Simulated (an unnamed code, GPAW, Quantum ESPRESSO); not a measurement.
# Photoemission of the MXene Zr3N2 with Br ends, part 5 of 7

Wanted: the XPS lines and the band structure of the MXene Zr3N2 with Br ends.

unnamed code, Quantum ESPRESSO 7.5 and GPAW 26.7.0; DFT, PBEsol, plane-wave PAW, default files, scalar-relativistic (the session's first sound run).

So far, work function, upper face (eV): 3.55 in steps 2, 3 and 5.

## (7) Quantum ESPRESSO: bands

Level of this step: DFT, PBEsol, plane waves, ultrasoft GBRV pseudopotentials, scalar-relativistic (Quantum ESPRESSO).

The bands are solved at chosen points on the fixed potential, and their plane-wave coefficients give each state's share by layer.

bands.in reads:

```
&control
  calculation = 'bands'
  prefix = 'pes'
  outdir = './tmp'
  pseudo_dir = './pp'
  verbosity = 'high'
/
&system
  ibrav = 0
  nat = 7
  ntyp = 3
  ecutwfc = 40.0
  ecutrho = 200.0
  occupations = 'smearing'
  nbnd = 38
  smearing = 'fd'
  degauss = 0.00367
/
&electrons
  conv_thr = 4.2e-08
  mixing_beta = 0.3
  electron_maxstep = 120
  mixing_mode = 'local-TF'
  diago_full_acc = .true.
/
ATOMIC_SPECIES
Br 79.9040 br_pbesol_v1.4.uspp.F.UPF
Zr 91.2240 zr_pbesol_v1.uspp.F.UPF
N 14.0070 n_pbesol_v1.2.uspp.F.UPF
CELL_PARAMETERS angstrom
 3.370203712 0.000000000 0.000000000
 -1.685101856 2.918682031 0.000000000
 0.000000000 0.000000000 23.500000000
ATOMIC_POSITIONS crystal
Br 0.666666667 0.333333333 0.685375792
Zr 0.333333333 0.666666667 0.602146007
N 0.000000000 -0.000000000 0.555319439
Zr 0.666666667 0.333333333 0.500000000
N 0.333333333 0.666666667 0.444680561
Zr 0.000000000 -0.000000000 0.397853993
Br 0.666666667 0.333333333 0.314624208
K_POINTS crystal
48
 0.33333333 0.33333333 0.00000000 1
 0.31666667 0.31666667 0.00000000 1
 0.30000000 0.30000000 0.00000000 1
 0.28333333 0.28333333 0.00000000 1
 0.26666667 0.26666667 0.00000000 1
 0.25000000 0.25000000 0.00000000 1
 ! [... 40 more points ...]
 0.36666667 0.26666667 0.00000000 1
 0.35000000 0.30000000 0.00000000 1
```

Launch:

```console
> OMP_NUM_THREADS=1 mpirun -n 8 pw.x -nk 8 -in bands.in > bands.out
```

The program printed:

```text
[banner, memory and clock lines left out]
Program PWSCF v.7.5 starts

          URL

     Atomic positions and unit cell read from directory:
     ./tmp/pes.save/

     Message from routine setup:
     using ibrav=0 with symmetry is DISCOURAGED, use correct ibrav instead

     G-vector sticks info

     bravais-lattice index     =            0
     lattice parameter (alat)  =       6.3688  a.u.
     unit-cell volume          =    1559.9382 (a.u.)^3
     number of atoms/cell      =            7
     number of atomic types    =            3
     number of electrons       =        60.00
     number of Kohn-Sham states=           38
     kinetic-energy cutoff     =      40.0000  Ry
     charge density cutoff     =     200.0000  Ry
     Exchange-correlation= SLA  PW   PSX  PSC
                           (   1   4  10   8   0   0   0)

     celldm(1)=   6.368762  celldm(2)=   0.000000  celldm(3)=   0.000000
     celldm(4)=   0.000000  celldm(5)=   0.000000  celldm(6)=   0.000000

     crystal axes: (cart. coord. in units of alat)
               a(1) = (   1.000000   0.000000   0.000000 )
               a(2) = (  -0.500000   0.866025   0.000000 )
               a(3) = (   0.000000   0.000000   6.972872 )

     reciprocal axes: (cart. coord. in units 2 pi/alat)
               b(1) = (  1.000000  0.577350 -0.000000 )
               b(2) = (  0.000000  1.154701  0.000000 )
               b(3) = (  0.000000 -0.000000  0.143413 )

     PseudoPot. # 1 for Br read from file:
     ./pp/br_pbesol_v1.4.uspp.F.UPF
     Pseudo is Ultrasoft + core correction, Zval =  7.0
     Generated by new atomic code, or converted to UPF format
     Using radial grid of  879 points,  6 beta functions with:
                l(1) =   0
                l(2) =   0
                l(3) =   1
                l(4) =   1
                l(5) =   2
                l(6) =   2
     Q(r) pseudized with  8 coefficients,  rinner =    1.200   1.200   1.200
                                                       1.200   1.200

     PseudoPot. # 2 for Zr read from file:
     ./pp/zr_pbesol_v1.uspp.F.UPF
     Pseudo is Ultrasoft + core correction, Zval = 12.0
     Generated by new atomic code, or converted to UPF format
     Using radial grid of  887 points,  6 beta functions with:
                l(1) =   0
                l(2) =   0
                l(3) =   1
                l(4) =   1
                l(5) =   2
                l(6) =   2
     Q(r) pseudized with  6 coefficients,  rinner =    1.200   1.200   1.200
                                                       1.200   1.200

     PseudoPot. # 3 for N  read from file:
     ./pp/n_pbesol_v1.2.uspp.F.UPF
     Pseudo is Ultrasoft + core correction, Zval =  5.0
     Generated by new atomic code, or converted to UPF format
     Using radial grid of  729 points,  4 beta functions with:
                l(1) =   0
                l(2) =   0
                l(3) =   1
                l(4) =   1
     Q(r) pseudized with  8 coefficients,  rinner =    0.900   0.900   0.900

     atomic species   valence    mass     pseudopotential
     Br                7.00    79.90400     Br( 1.00)
     Zr               12.00    91.22400     Zr( 1.00)
     N                 5.00    14.00700     N ( 1.00)

     12 Sym. Ops., with inversion, found ( 6 have fractional translation)

                                    s                        frac. trans.

      isym =  1     identity

 cryst.   s( 1) = (     1          0          0      )
                  (     0          1          0      )
                  (     0          0          1      )

 cart.    s( 1) = (  1.0000000 -0.0000000  0.0000000 )
                  (  0.0000000  1.0000000  0.0000000 )
                  (  0.0000000  0.0000000  1.0000000 )

      isym =  2     180 deg rotation - cart. axis [1,0,0]

 cryst.   s( 2) = (     1          0          0      )    f =( -0.3333333 )
                  (    -1         -1          0      )       (  0.3333333 )
                  (     0          0         -1      )       (  0.0000000 )

 cart.    s( 2) = (  1.0000000 -0.0000000  0.0000000 )    f =( -0.5000000 )
                  (  0.0000000 -1.0000000  0.0000000 )       (  0.2886751 )
                  (  0.0000000  0.0000000 -1.0000000 )       (  0.0000000 )

      isym =  3     120 deg rotation - cryst. axis [0,0,1]

 cryst.   s( 3) = (     0          1          0      )
                  (    -1         -1          0      )
                  (     0          0          1      )

 cart.    s( 3) = ( -0.5000000 -0.8660254  0.0000000 )
                  (  0.8660254 -0.5000000  0.0000000 )
                  (  0.0000000  0.0000000  1.0000000 )

      isym =  4     120 deg rotation - cryst. axis [0,0,-1]

 cryst.   s( 4) = (    -1         -1          0      )
                  (     1          0          0      )
                  (     0          0          1      )

 cart.    s( 4) = ( -0.5000000  0.8660254  0.0000000 )
                  ( -0.8660254 -0.5000000  0.0000000 )
                  (  0.0000000  0.0000000  1.0000000 )

      isym =  5     180 deg rotation - cryst. axis [0,1,0]

 cryst.   s( 5) = (    -1         -1          0      )    f =( -0.3333333 )
                  (     0          1          0      )       (  0.3333333 )
                  (     0          0         -1      )       (  0.0000000 )

 cart.    s( 5) = ( -0.5000000 -0.8660254  0.0000000 )    f =( -0.5000000 )
                  ( -0.8660254  0.5000000  0.0000000 )       (  0.2886751 )
                  (  0.0000000  0.0000000 -1.0000000 )       (  0.0000000 )

      isym =  6     180 deg rotation - cryst. axis [1,1,0]

 cryst.   s( 6) = (     0          1          0      )    f =( -0.3333333 )
                  (     1          0          0      )       (  0.3333333 )
                  (     0          0         -1      )       (  0.0000000 )

 cart.    s( 6) = ( -0.5000000  0.8660254  0.0000000 )    f =( -0.5000000 )
                  (  0.8660254  0.5000000  0.0000000 )       (  0.2886751 )
                  (  0.0000000  0.0000000 -1.0000000 )       (  0.0000000 )

      isym =  7     inversion

 cryst.   s( 7) = (    -1          0          0      )    f =( -0.3333333 )
                  (     0         -1          0      )       (  0.3333333 )
                  (     0          0         -1      )       (  0.0000000 )

 cart.    s( 7) = ( -1.0000000  0.0000000  0.0000000 )    f =( -0.5000000 )
                  (  0.0000000 -1.0000000  0.0000000 )       (  0.2886751 )
                  (  0.0000000  0.0000000 -1.0000000 )       (  0.0000000 )

      isym =  8     inv. 180 deg rotation - cart. axis [1,0,0]

 cryst.   s( 8) = (    -1          0          0      )
[...]
k(   14) = (   0.1166667   0.2020726   0.0000000), wk =   0.0416667
        k(   15) = (   0.1000000   0.1732051   0.0000000), wk =   0.0416667
        k(   16) = (   0.0833333   0.1443376   0.0000000), wk =   0.0416667
[...]
cryst. coord.
[...]
k(   41) = (   0.4666667   0.0666667   0.0000000), wk =   0.0416667
        k(   42) = (   0.4500000   0.1000000   0.0000000), wk =   0.0416667
        k(   43) = (   0.4333333   0.1333333   0.0000000), wk =   0.0416667
        k(   44) = (   0.4166667   0.1666667   0.0000000), wk =   0.0416667
        k(   45) = (   0.4000000   0.2000000   0.0000000), wk =   0.0416667
        k(   46) = (   0.3833333   0.2333333   0.0000000), wk =   0.0416667
        k(   47) = (   0.3666667   0.2666667   0.0000000), wk =   0.0416667
        k(   48) = (   0.3500000   0.3000000   0.0000000), wk =   0.0416667

     Dense  grid:    74485 G-vectors     FFT dimensions: (  30,  30, 200)

     Smooth grid:    53237 G-vectors     FFT dimensions: (  27,  27, 180)

     The potential is recalculated from file :
     ./tmp/pes.save/charge-density

     negative rho (up, down):  1.807E-01 0.000E+00
     Starting wfcs are   55 randomized atomic wfcs

     Band Structure Calculation
     Davidson diagonalization with overlap

     Computing kpt #:     1  of     6 on this pool
     c_bands:  1 eigenvalues not converged

     Computing kpt #:     2  of     6 on this pool
     c_bands:  1 eigenvalues not converged

     Computing kpt #:     3  of     6 on this pool
     c_bands:  1 eigenvalues not converged

     Computing kpt #:     4  of     6 on this pool

     Computing kpt #:     5  of     6 on this pool
     c_bands:  2 eigenvalues not converged

     Computing kpt #:     6  of     6 on this pool
     c_bands:  1 eigenvalues not converged

     ethr =  7.00E-11,  avg # of iterations = 95.5

     End of band structure calculation

          k = 0.3333 0.5774 0.0000 (  6636 PWs)   bands (ev):

   -44.4401 -44.4401 -44.1539 -22.9720 -22.9720 -22.9575 -22.7767 -22.7541
   -22.7541 -22.3027 -22.3027 -22.1965 -11.4059 -11.4054  -9.8258  -9.8258
    -1.3045  -1.3045  -1.2445  -1.2445  -1.1409  -0.3665  -0.1819   0.0064
     0.0064   0.3151   0.3151   0.3253   4.8945   5.0409   5.0409   5.7527
     6.3267   6.3267   8.2398   8.5490   8.5490   9.4595

          k = 0.3167 0.5485 0.0000 (  6632 PWs)   bands (ev):

   -44.4404 -44.4403 -44.1541 -22.9881 -22.9875 -22.9269 -22.7909 -22.7442
   -22.7428 -22.3109 -22.2935 -22.1950 -11.4108 -11.4102  -9.8621  -9.7907
    -1.4628  -1.4227  -1.1758  -1.1043  -1.0193  -0.3870  -0.2418   0.0403
     0.0421   0.3036   0.3172   0.3350   4.6921   4.8762   5.4221   5.6694
     6.3065   6.4711   8.1832   8.5700   8.5856   9.4130

          k = 0.3000 0.5196 0.0000 (  6624 PWs)   bands (ev):

   -44.4416 -44.4412 -44.1546 -23.0109 -23.0001 -22.8898 -22.8112 -22.7305
   -22.7188 -22.3160 -22.2854 -22.1906 -11.4260 -11.4253  -9.8927  -9.7648
    -1.5947  -1.5402  -1.1625  -0.9132  -0.8156  -0.4325  -0.3477   0.0765
     0.1163   0.2975   0.3224   0.3502   4.4666   4.7159   5.5203   5.8266
     6.3236   6.7389   8.0616   8.5672   8.7058   9.3052

          k = 0.2833 0.4907 0.0000 (  6638 PWs)   bands (ev):

   -44.4436 -44.4427 -44.1556 -23.0296 -23.0075 -22.8562 -22.8283 -22.7147
   -22.6921 -22.3184 -22.2772 -22.1834 -11.4519 -11.4512  -9.9169  -9.7502
    -1.6779  -1.6113  -1.1493  -0.7304  -0.6374  -0.4726  -0.4243   0.0773
     0.1855   0.2868   0.3563   0.3749   4.2657   4.5529   5.3894   6.1054
     6.4605   7.0459   7.9328   8.5260   8.8496   9.1452

          k = 0.2667 0.4619 0.0000 (  6640 PWs)   bands (ev):

[...]
6.7672   7.3524   7.8205   8.4319   8.9769   8.9857

          k = 0.2500 0.4330 0.0000 (  6634 PWs)   bands (ev):

[...]
7.0626   7.6151   7.7370   8.2815   8.7529   8.8743

          k = 0.2333 0.4041 0.0000 (  6640 PWs)   bands (ev):

[...]
7.2496   7.6868   7.7506   8.1203   8.4993   8.8297

          k = 0.2167 0.3753 0.0000 (  6654 PWs)   bands (ev):

[...]
7.2661   7.6480   7.6658   8.0418   8.3130   8.6662

          k = 0.2000 0.3464 0.0000 (  6659 PWs)   bands (ev):

[...]
7.1129   7.4087   7.6612   7.9756   8.1956   8.5031

          k = 0.1833 0.3175 0.0000 (  6661 PWs)   bands (ev):

[...]
6.8629   7.1381   7.6547   7.8714   8.0991   8.3489

          k = 0.1667 0.2887 0.0000 (  6669 PWs)   bands (ev):

[...]
6.5794   6.8673   7.6249   7.7406   8.0004   8.2125

          k = 0.1500 0.2598 0.0000 (  6681 PWs)   bands (ev):

[...]
6.2955   6.6122   7.5537   7.5971   7.9060   8.1011

          k = 0.1333 0.2309 0.0000 (  6697 PWs)   bands (ev):

[...]
6.0357   6.3849   7.4427   7.4520   7.8120   8.0151

          k = 0.1167 0.2021 0.0000 (  6697 PWs)   bands (ev):

[...]
5.8463   6.1941   7.3139   7.3158   7.6837   7.9548

          k = 0.1000 0.1732 0.0000 (  6711 PWs)   bands (ev):

[...]
5.8564   6.0454   7.1886   7.2008   7.4840   7.9284

          k = 0.0833 0.1443 0.0000 (  6707 PWs)   bands (ev):

[...]
5.8931   5.9418   7.0743   7.1190   7.2359   7.9101

[...]
k = 0.4667 0.3464 0.0000 (  6656 PWs)   bands (ev):

[...]
7.1762   7.4858   7.5554   8.0223   8.3915   8.4713

          k = 0.4500 0.3753 0.0000 (  6656 PWs)   bands (ev):

[...]
7.0582   7.4683   7.5915   8.1351   8.5714   8.6076

          k = 0.4333 0.4041 0.0000 (  6632 PWs)   bands (ev):

[...]
6.9084   7.3865   7.7323   8.2712   8.6463   8.6901

          k = 0.4167 0.4330 0.0000 (  6618 PWs)   bands (ev):

[...]
6.7706   7.2492   7.8836   8.3589   8.6799   8.7917

          k = 0.4000 0.4619 0.0000 (  6608 PWs)   bands (ev):

[...]
6.6449   7.0616   7.9982   8.4073   8.7276   9.0032

          k = 0.3833 0.4907 0.0000 (  6628 PWs)   bands (ev):

[...]
6.5340   6.8408   8.0736   8.4452   8.7663   9.1552

          k = 0.3667 0.5196 0.0000 (  6628 PWs)   bands (ev):

   -44.4412 -44.4410 -44.1545 -23.0431 -22.9503 -22.9318 -22.7862 -22.7435
   -22.7112 -22.3252 -22.2755 -22.1928 -11.4230 -11.4219  -9.9130  -9.7411
    -1.6478  -1.6212  -1.1696  -0.8224  -0.7797  -0.4457  -0.3222   0.0470
     0.1661   0.2765   0.2838   0.3836   4.1522   5.4031   5.4999   5.5007
     6.4421   6.6106   8.1362   8.4811   8.7184   9.2707

          k = 0.3500 0.5485 0.0000 (  6634 PWs)   bands (ev):

   -44.4404 -44.4403 -44.1541 -23.0061 -22.9578 -22.9419 -22.7842 -22.7556
   -22.7354 -22.3133 -22.2909 -22.1953 -11.4104 -11.4098  -9.8674  -9.7849
    -1.4647  -1.4539  -1.1870  -1.0550  -1.0264  -0.3895  -0.2345   0.0097
     0.0719   0.2946   0.3147   0.3435   4.5545   5.2158   5.2250   5.6642
     6.3724   6.4074   8.2004   8.5166   8.6224   9.3926

     XML data file, pseudopotentials, collected wavefunctions

```

A(k,E), total over k along the path and E. Zero: Fermi level.

Values in eV⁻¹, 12 rows by 16 columns, each cell a mean:
```
0.55 1.69 2.27 2.16 2.56 2.65 2.12 2.39 2.81 2.55 2.43 2.88 3.77 3.08 1.43 0.50
2.01 1.54 1.03 1.77 1.80 2.00 2.34 2.29 1.88 1.89 2.21 1.96 0.89 1.64 2.05 2.00
2.07 1.22 1.29 1.80 2.56 2.92 3.43 3.05 2.35 2.34 1.39 0.50 0.33 0.51 1.77 2.45
1.95 1.29 0.56 0.48 0.92 1.67 1.92 1.89 1.75 1.21 1.02 0.95 0.93 0.85 0.57 1.48
0.31 1.11 1.76 1.72 1.46 1.11 0.87 0.98 1.01 0.40 0.24 0.21 0.20 0.20 0.64 0.45
0.15 0.20 0.31 0.41 0.39 0.53 1.07 0.75 0.56 0.99 0.63 0.29 0.25 0.62 0.59 0.16
0.19 0.21 0.26 0.39 1.26 2.73 3.18 3.17 2.02 1.40 1.28 1.39 1.33 0.77 0.24 0.19
0.53 0.63 1.07 2.31 2.53 2.06 1.24 1.52 2.29 1.94 2.22 2.27 2.29 1.76 0.67 0.53
4.46 4.67 5.26 4.18 3.90 2.66 2.34 2.45 3.51 3.85 3.58 3.87 3.95 4.61 4.96 4.46
3.64 4.19 2.91 2.98 2.43 2.71 2.77 2.80 2.34 3.02 3.05 3.00 3.09 3.13 3.94 3.70
3.89 2.81 3.30 3.04 2.36 1.56 1.56 1.50 1.89 2.48 2.78 1.77 1.40 1.45 1.90 3.78
0.55 0.75 0.50 0.39 0.73 1.13 1.07 1.11 1.01 0.61 0.86 1.68 1.77 1.82 1.52 0.59
```
Columns: k along the path (Å⁻¹) from 0 to 2.94; rows upwards: E (eV) from -7.7 to 2.55.

Peaks of A(k,E) at the labelled points: for each region the eleven nearest the zero at most, each over 6 % of that point's highest, less those above the energy where the solved bands run out; weight and spread sum the levels within three half widths or 0.3 eV, so near peaks share levels. Peaks of the spectral function, the first 40 of 72 rows:

```csv
point,weight on,E (eV),A (1/eV),weight near the peak,rms spread of levels (eV)
K,total,-6.34,7.666,5,0.06
K,total,-5.08,5.984,7,0.253
K,total,-4.8,6.255,6,0.198
K,total,-0.08,4.52,3,0.069
K,total,0.68,2.298,3,0.271
K,total,1.24,3.522,3,0.271
K,top,-6.36,2.945,1.869,0.042
K,top,-5.28,1.571,1.678,0.264
K,top,-4.8,1.153,1.273,0.22
K,top,-0.08,1.06,0.688,0.069
K,top,0.68,0.795,1.046,0.275
K,top,1.24,1.173,1.046,0.275
K,middle,-6.26,2.011,1.261,0.057
K,middle,-4.78,3.961,3.454,0.159
K,middle,-0.08,2.401,1.625,0.069
K,middle,0.66,0.708,0.908,0.257
K,middle,1.24,1.177,0.908,0.257
Γ,total,-7.48,1.76,1,0
Γ,total,-6.48,2.105,1,0
Γ,total,-5.86,3.89,3,0.176
Γ,total,-4.82,3.676,2,0
Γ,total,-4.18,2.132,1,0
Γ,total,-2.76,5.004,4,0.112
Γ,total,-0.72,3.477,2,0
Γ,total,0.7,5.585,5,0.245
Γ,total,1.82,3.612,2,0
Γ,total,2.46,1.986,1,0
Γ,top,-7.48,0.445,0.249,0
Γ,top,-6.48,0.776,0.431,0
Γ,top,-5.5,0.792,0.578,0.175
Γ,top,-4.82,0.711,0.356,0
Γ,top,-4.18,0.58,0.276,0
Γ,top,-2.8,2.254,1.825,0.112
Γ,top,-0.72,0.641,0.348,0
Γ,top,0.7,1.699,1.371,0.209
Γ,top,1.82,0.923,0.501,0
Γ,top,2.48,0.624,0.328,0
Γ,middle,-7.48,0.869,0.502,0
Γ,middle,-5.86,2.783,1.843,0.122
Γ,middle,-4.82,2.253,1.287,0
```

Levels are drawn here with a half width of 0.2 eV, so heights of A(k,E) don't compare between steps with other widths.

(Continued in part 6 of 7.)

[Logs are printed without paths, hosts, clocks, repeated set-up lines and the standing remarks that a program may print on its own settings, such as how far it seeks lower states.]

[Hosts, paths, dates, database ids (printed as entryN), source tags and the programs' standing remarks are cut or masked in the printed files.]

[Maps of the electrostatic potential energy from the unnamed code leave out the sawtooth potential of an applied field or a dipole correction, so their vacuum need not be flat; work functions include it.]
